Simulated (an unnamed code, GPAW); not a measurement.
# butane-1,4-diamine between two Pd chains: relaxation, then transmission at several levels

How well does butane-1,4-diamine between two Pd chains conduct once its atoms have relaxed, and how much do cheaper levels lose?

Method: unnamed-code plane waves; relaxation of the junction with the lead ends held; PAW set soft_1, in the first sound run; inputs show where later runs differ, in GPAW 26.7.0 and the unnamed code.

Most raw output is cut from this account.

## (1) The structure

The cell holds 34 atoms: 16 Pd, 2 N, 12 H and 4 C. Cell: a = 9.248 Å, b = 9.000 Å, c = 47.328 Å, α = 90.0°, β = 90.0°, γ = 90.0°. Regions: left lead, 8 atoms (8 Pd); channel, 18 atoms (2 N, 12 H and 4 C); right lead, 8 atoms (8 Pd). Vacuum lies along a and b. The structure is stacked along c, and the current runs across the ab planes.

## (2) Relaxing the atoms

Transmission follows bond lengths closely, so the atoms between the held lead ends are relaxed first, from a slightly shaken start that lets symmetry break.

input.yaml reads:

```yaml
crystal:
  lattice:
    - [9.2481924534, 0.0, 0.0]
    - [0.0, 9.0, 0.0]
    - [0.0, 0.0, 47.3284022082]
  atoms:
    - { symbol: Pd, position: [0.5, 0.5, 0.0264112022] }
    - { symbol: Pd, position: [0.5, 0.5, 0.0792336066] }
    - { symbol: Pd, position: [0.5, 0.5, 0.1320560109] }
    - { symbol: Pd, position: [0.5, 0.5, 0.1848784153] }
    - { symbol: Pd, position: [0.5, 0.5, 0.2377008197] }
    - { symbol: Pd, position: [0.5, 0.5, 0.2905232241] }
    - { symbol: Pd, position: [0.4998704893, 0.4958075443, 0.3449772216] }
    - { symbol: Pd, position: [0.5015628934, 0.5021451554, 0.3960362346] }
    - { symbol: "N", position: [0.4174696341, 0.5011235285, 0.4362492861] }
    - { symbol: H, position: [0.3494434807, 0.5924671076, 0.4381017049] }
    - { symbol: H, position: [0.3510366809, 0.4071864535, 0.4372337088] }
    - { symbol: H, position: [0.5877891099, 0.5989612939, 0.4570242043] }
    - { symbol: H, position: [0.5938849354, 0.3990057244, 0.4577068883] }
    - { symbol: C, position: [0.5216943309, 0.4981057857, 0.4598861081] }
    - { symbol: C, position: [0.4458176998, 0.5026369714, 0.4885543588] }
    - { symbol: H, position: [0.3770211877, 0.5964645715, 0.4897249171] }
    - { symbol: H, position: [0.3786747554, 0.3998396509, 0.4899531724] }
    - { symbol: H, position: [0.6239483409, 0.4003112161, 0.5100366978] }
    - { symbol: H, position: [0.6210760442, 0.5972055468, 0.5106330232] }
    - { symbol: C, position: [0.5482581356, 0.4986695001, 0.5122686618] }
    - { symbol: C, position: [0.477102978, 0.5024604592, 0.5402620994] }
    - { symbol: H, position: [0.4112098761, 0.4046028564, 0.5429905547] }
    - { symbol: H, position: [0.4065044104, 0.603826042, 0.5425851847] }
    - { symbol: H, position: [0.650161699, 0.4062903252, 0.5617511242] }
    - { symbol: H, position: [0.6497582848, 0.5857500858, 0.5624740044] }
    - { symbol: "N", position: [0.5882626026, 0.4952365093, 0.5636759594] }
    - { symbol: Pd, position: [0.5026368641, 0.4987429573, 0.6043301773] }
    - { symbol: Pd, position: [0.5004524908, 0.4943402626, 0.6550060117] }
    - { symbol: Pd, position: [0.5, 0.5, 0.7094767759] }
    - { symbol: Pd, position: [0.5, 0.5, 0.7622991803] }
    - { symbol: Pd, position: [0.5, 0.5, 0.8151215847] }
    - { symbol: Pd, position: [0.5, 0.5, 0.8679439891] }
    - { symbol: Pd, position: [0.5, 0.5, 0.9207663934] }
    - { symbol: Pd, position: [0.5, 0.5, 0.9735887978] }
kpoints:
  mp_grid: { grid: [1, 1, 2] }
hamiltonian:
  xc: pbe
  pseudopotentials: { kind: paw, paw: { folder: soft_1 } }
scf:
  occupations: { method: fermi_dirac, width: 0.1 }
relax:
  f_tol: 0.03
  max_steps: 80
  constraints: [{ sites: [0, 1, 2, 3, 4, 5, 28, 29, 30, 31, 32, 33] }]
```

The run is started by

```bash
> dft run input.yaml --threads 4 --pin off --max-ram 8192MiB --backend cpu --events-out ev --progress --plain --runs-dir out
```

It took 6 min on 4 threads of Arm Neoverse V1, shared host; peak memory 6.5 GiB.

Step by step:

```
step  energy less that of the first step (eV)  largest force component (eV/Å)
   1                                   0.0000                          2.2939
   2                                  -0.5182                          1.1795
   3                                  -0.6688                          0.3376
   4                                  -0.7460                          0.1014
   5                                  -0.7954                          0.1168
   6                                  -0.8186                          0.0571
   7                                  -0.8093                          0.4593
   8                                  -0.8227                          0.0202
   9                                  -0.8245                          0.0160
  10                                  -0.8248                          0.0118
```

Relaxation step 7 was tried and not accepted.

The atoms that moved most (Å):

```
atom      dx      dy      dz  length
 Pd7  -0.937  -0.084  -0.280   0.982
Pd28   0.931  -0.082   0.280   0.976
 Pd8  -0.015  -0.044  -0.353   0.356
Pd27  -0.022  -0.015   0.333   0.334
 H24  -0.144  -0.012   0.202   0.249
 H10   0.138  -0.043  -0.198   0.245
 N26  -0.177   0.013   0.143   0.227
 H25  -0.123   0.010   0.170   0.210
```

This step gave:

```yaml
free_energy: -113493.0467 eV
smearing_term_ts: 1.666 eV
symmetry_operations: 1
```

The relaxation lowered the energy of the cell by 0.825 eV.

## (3) Plane waves, PBE

A plane-wave run comes first: its basis does not favour the atoms, so it serves as the reference for the orbital bases.

This step: unnamed-code plane waves; Landauer transmission by layers, zero bias; PAW set soft_1 (unnamed code).

input.yaml reads:

```yaml
crystal:
  lattice:
    - [9.2481924534, 0.0, 0.0]
    - [0.0, 9.0, 0.0]
    - [0.0, 0.0, 47.3284022082]
  atoms:
    - { symbol: Pd, position: [0.5, 0.5, 0.0264112022] }
    - { symbol: Pd, position: [0.5, 0.5, 0.0792336066] }
    - { symbol: Pd, position: [0.5, 0.5, 0.1320560109] }
    - { symbol: Pd, position: [0.5, 0.5, 0.1848784153] }
    - { symbol: Pd, position: [0.5, 0.5, 0.2377008197] }
    - { symbol: Pd, position: [0.5, 0.5, 0.2905232241] }
    - { symbol: Pd, position: [0.3985090406, 0.4865039492, 0.339063859] }
    - { symbol: Pd, position: [0.4999567279, 0.497206475, 0.3885828378] }
    - { symbol: "N", position: [0.4312221101, 0.4971331322, 0.4332797806] }
    - { symbol: H, position: [0.3643728114, 0.5877232257, 0.4339273913] }
    - { symbol: H, position: [0.3652799979, 0.4058489142, 0.4339575512] }
    - { symbol: H, position: [0.5983782337, 0.5959960015, 0.4565973905] }
    - { symbol: H, position: [0.5991150117, 0.4000742572, 0.4566679219] }
    - { symbol: C, position: [0.5284257098, 0.4977713509, 0.458377343] }
    - { symbol: C, position: [0.4492424892, 0.4977776462, 0.4870939885] }
    - { symbol: H, position: [0.3780405125, 0.5959433376, 0.4881728237] }
    - { symbol: H, position: [0.377814514, 0.3997801776, 0.4881457016] }
    - { symbol: H, position: [0.6222911039, 0.3991217619, 0.5118146396] }
    - { symbol: H, position: [0.6230356546, 0.5952824304, 0.5117975282] }
    - { symbol: C, position: [0.5513480272, 0.4974904547, 0.5128679642] }
    - { symbol: C, position: [0.4720805632, 0.4978672982, 0.5415734214] }
    - { symbol: H, position: [0.4008801986, 0.4005554037, 0.5432657414] }
    - { symbol: H, position: [0.402631597, 0.5964690882, 0.5433505139] }
    - { symbol: H, position: [0.6345788877, 0.4049473205, 0.5660254554] }
    - { symbol: H, position: [0.6365119501, 0.5868368017, 0.5660603099] }
    - { symbol: "N", position: [0.5691709303, 0.4966339283, 0.5666901376] }
    - { symbol: Pd, position: [0.5002456247, 0.4970915294, 0.6113645561] }
    - { symbol: Pd, position: [0.6011425994, 0.4852774981, 0.6609189572] }
    - { symbol: Pd, position: [0.5, 0.5, 0.7094767759] }
    - { symbol: Pd, position: [0.5, 0.5, 0.7622991803] }
    - { symbol: Pd, position: [0.5, 0.5, 0.8151215847] }
    - { symbol: Pd, position: [0.5, 0.5, 0.8679439891] }
    - { symbol: Pd, position: [0.5, 0.5, 0.9207663934] }
    - { symbol: Pd, position: [0.5, 0.5, 0.9735887978] }
kpoints:
  mp_grid: { grid: [1, 1, 2] }
hamiltonian:
  xc: pbe
  pseudopotentials: { kind: paw, paw: { folder: soft_1 } }
scf:
  occupations: { method: fermi_dirac, width: 0.1 }
output:
  transmission:
    leads: [[0, 1]]
    e_range: [-2, 2]
    de: 0.025
    kmesh: [1, 1]
    reduced_basis: true
  write_potential: true
  write_density: true
  volumetric_format: npy
```

Run time: 5.5 min. Hardware: 4 threads; peak memory 6.8 GiB; 12 min of CPU time.

Numbers from this step:

| Property | Result |
| --- | --- |
| lead level | 0 eV from the Fermi level |
| transmission at the Fermi level (one spin) | 0.007015 |
| open channels of the lead at the Fermi level (one spin) | 4 |
| step of the potential along the lead | 2 meV |
| offset of the lead | 0 Å |
| filling of the lead less its bulk value, in size | 10.9 meV |
| conductance | 0.007153 G₀ |

One spin. Table of transmission, zone mean by energy, zero at the Fermi level:

```
energy (eV)  transmission, zone mean
     -2.000                   7.5e-4
     -1.900                   8.4e-4
     -1.800                  0.00103
     -1.700                  0.00139
     -1.600                  0.00215
     -1.500                  0.00378
     -1.400                  0.00760
     -1.300                   0.0160
     -1.200                   0.0260
     -1.100                  0.00967
     -1.000                  0.00478
     -0.900                  0.00226
     -0.800                  0.00400
     -0.700                   0.0114
     -0.600                   0.0139
     -0.525                   0.0155
     -0.500                   0.0111
     -0.400                   0.0102
     -0.300                   0.0133
     -0.200                  0.00713
     -0.100                  0.00606
      0.000                  0.00702
      0.100                  0.00938
      0.200                  0.00768
      0.300                  0.00559
      0.400                  0.00453
      0.500                  0.00391
      0.600                  0.00351
      0.700                  0.00326
      0.800                  0.00310
      0.900                  0.00299
      1.000                  0.00291
      1.100                  0.00285
      1.200                  0.00279
      1.300                  0.00273
      1.400                  0.00262
      1.500                  0.00241
      1.600                  0.00200
      1.700                  0.00120
      1.800                   8.9e-5
      1.900                  0.00398
      2.000                    0.119
```

One spin. Table of open channels, zone mean by energy, zero at the Fermi level:

energy (eV), open channels, zone mean and a bar from the least value:
```
   -2.000       3.00 ###############
   -1.900       3.00 ###############
   -1.800       3.00 ###############
   -1.700       3.00 ###############
   -1.600       3.00 ###############
   -1.500       3.00 ###############
   -1.400       3.00 ###############
   -1.300       3.00 ###############
   -1.200       3.00 ###############
   -1.100       5.00 ##############################
   -1.000       5.00 ##############################
   -0.900       5.00 ##############################
   -0.800       5.00 ##############################
   -0.700       5.00 ##############################
   -0.600       5.00 ##############################
   -0.500       4.00 ######################
   -0.400       4.00 ######################
   -0.300       4.00 ######################
   -0.200       4.00 ######################
   -0.100       4.00 ######################
    0.000       4.00 ######################
    0.100       4.00 ######################
    0.200       1.00 
    0.300       1.00 
    0.400       1.00 
    0.500       1.00 
    0.600       1.00 
    0.700       1.00 
    0.800       1.00 
    0.900       1.00 
    1.000       1.00 
    1.100       1.00 
    1.200       1.00 
    1.300       1.00 
    1.400       1.00 
    1.500       1.00 
    1.600       1.00 
    1.700       1.00 
    1.800       1.00 
    1.900       1.00 
    2.000       1.00
```

Crystal 0, spin -, k parallel (0, 0); distinct values, listed up to 1.5 1/Å. Im kz of the slowest decaying states against energy, zero at the Fermi level:

```
energy (eV)  decay 1 (Å⁻¹)  decay 2 (Å⁻¹)  decay 3 (Å⁻¹)  decay 4 (Å⁻¹)
    -2.0000          0.728          0.818          0.819           1.35
    -1.7500          0.666          0.702          0.703           1.32
    -1.5000          0.542          0.543          0.596           1.30
    -1.2500          0.243          0.244          0.515           1.27
    -1.0000          0.418           1.25           1.25           1.26
    -0.7500          0.291           1.22           1.23           1.23
    -0.5000          0.265          0.265           1.20           1.20
    -0.2500          0.519          0.519           1.17           1.18
     0.0000          0.656           1.15           1.15           1.15
     0.2500          0.118          0.118          0.143          0.751
     0.5000          0.205          0.205          0.266          0.825
     0.7500          0.255          0.255          0.347          0.883
     1.0000          0.289          0.289          0.411          0.932
     1.2500          0.311          0.311          0.464          0.974
     1.5000          0.324          0.324          0.509          0.957
     1.7500          0.329          0.330          0.548          0.921
     2.0000          0.327          0.327          0.582          0.883
```

Crystal 0, spin -, k parallel (0, 0). Table of Re kz of states that move upwards by energy, zero at the Fermi level:

```
energy (eV)  channel 1 (Å⁻¹)  channel 2 (Å⁻¹)  channel 3 (Å⁻¹)  channel 4 (Å⁻¹)  channel 5 (Å⁻¹)
     -2.000           -0.781           -0.781            0.603                -                -
     -1.800           -0.711           -0.711            0.637                -                -
     -1.600           -0.646           -0.646            0.672                -                -
     -1.400           -0.586           -0.586            0.707                -                -
     -1.200           -0.527           -0.527            0.744                -                -
     -1.000           -0.470           -0.470            0.485            0.486            0.783
     -0.800           -0.413           -0.413            0.749            0.750            0.826
     -0.600           -0.355           -0.355            0.873             1.10             1.10
     -0.400           -0.294           -0.293            0.204            0.927                -
     -0.200           -0.226           -0.226            0.335            0.993                -
      0.000           -0.141           -0.140            0.425             1.08                -
      0.200            0.497                -                -                -                -
      0.400            0.557                -                -                -                -
      0.600            0.609                -                -                -                -
      0.800            0.655                -                -                -                -
      1.000            0.695                -                -                -                -
      1.200            0.732                -                -                -                -
      1.400            0.765                -                -                -                -
      1.600            0.796                -                -                -                -
      1.800            0.825                -                -                -                -
      2.000            0.853                -                -                -                -
```

The electrostatic potential energy of an electron (with the applied field's), less the Fermi level, planar mean oscillates, so the rows of the table below give means over windows of 2.29 Å about each position, cut where the curve ends. Its first 14 maxima inside the range that stand out by 2 % of the span (Å: eV): 2.5: 5.04, 5.0: 5.04, 7.5: 5.04, 10.1: 5.00, 12.4: 4.95, 14.9: 4.75, 17.2: 4.42, 19.4: 3.59, 21.0: 2.21, 22.3: 2.39, 23.7: 2.12, 25.0: 2.39, 26.3: 2.21, 28.0: 3.59. Its first 14 minima: 1.2: 3.43, 3.7: 3.42, 6.2: 3.41, 8.7: 3.4, 11.2: 3.33, 13.8: 3.29, 16.1: 3.12, 18.5: 2.56, 20.6: 1.72, 21.6: 1.42, 23.1: 1.33, 24.3: 1.33, 25.7: 1.42, 26.8: 1.72.

Table of electrostatic potential energy of an electron (with the applied field's), less the Fermi level, planar mean by z; means over each step:

z (Å), electrostatic potential energy of an electron (with the applied field's), less the Fermi level, planar mean (eV) and a bar from the least value:
```
     1.15       4.22 ############################
     3.44       4.23 ############################
     5.72       4.26 #############################
     8.02       4.29 #############################
    10.30       4.29 #############################
    12.59       4.27 #############################
    14.88       4.01 ##########################
    17.18       3.70 ######################
    19.46       2.90 #############
    21.75       1.93 ##
    24.04       1.80 
    26.34       2.03 ###
    28.62       3.20 ################
    30.91       3.83 ########################
    33.21       4.06 ##########################
    35.50       4.19 ############################
    37.79       4.28 #############################
    40.08       4.34 ##############################
    42.37       4.36 ##############################
    44.66       4.35 ##############################
    46.95       4.05 ##########################
```

The valence density, planar mean oscillates, so the rows of the table below give means over windows of 2.37 Å about each position, cut where the curve ends. Its first 14 maxima inside the range that stand out by 2 % of the span (Å: e/Å³): 1.2: 0.208, 3.7: 0.209, 6.2: 0.210, 8.7: 0.211, 11.2: 0.211, 13.8: 0.211, 16.0: 0.208, 18.3: 0.210, 20.6: 0.0831, 21.6: 0.0686, 23.1: 0.0686, 24.3: 0.0686, 25.7: 0.0686, 26.8: 0.0831. Its first 14 minima: 2.5: 0.0144, 5.0: 0.0145, 7.5: 0.0146, 10.1: 0.0147, 12.6: 0.0147, 14.9: 0.0190, 17.2: 0.0174, 19.5: 0.0162, 21.1: 0.0531, 22.3: 0.0384, 23.7: 0.0512, 25.0: 0.0385, 26.2: 0.0530, 27.8: 0.0162.

The valence density, planar mean by z; means over each step:

z (Å), valence density, planar mean (e/Å³) and a bar from the least value:
```
     1.19      0.090 #########################
     3.56      0.090 #########################
     5.93      0.090 #########################
     8.29      0.089 #########################
    10.67      0.088 ########################
    13.04      0.087 #######################
    15.41      0.094 ############################
    17.77      0.093 ###########################
    20.14      0.049 
    22.52      0.055 ####
    24.89      0.056 ####
    27.25      0.050 #
    29.62      0.093 ###########################
    32.00      0.095 ############################
    34.37      0.086 ######################
    36.74      0.087 #######################
    39.11      0.089 ########################
    41.48      0.090 #########################
    43.85      0.090 #########################
    46.22      0.098 ##############################
```

T at the Fermi level is 0.00702 of 4 open channels a spin.

(Part 1 of 3 ends here.)

[Logs are printed without paths, hosts, clocks, repeated set-up lines and the standing remarks that a program may print on its own settings, such as how far it seeks lower states.]

[Hosts, paths, dates, database ids (printed as entryN), source tags and the programs' standing remarks are cut or masked in the printed files.]
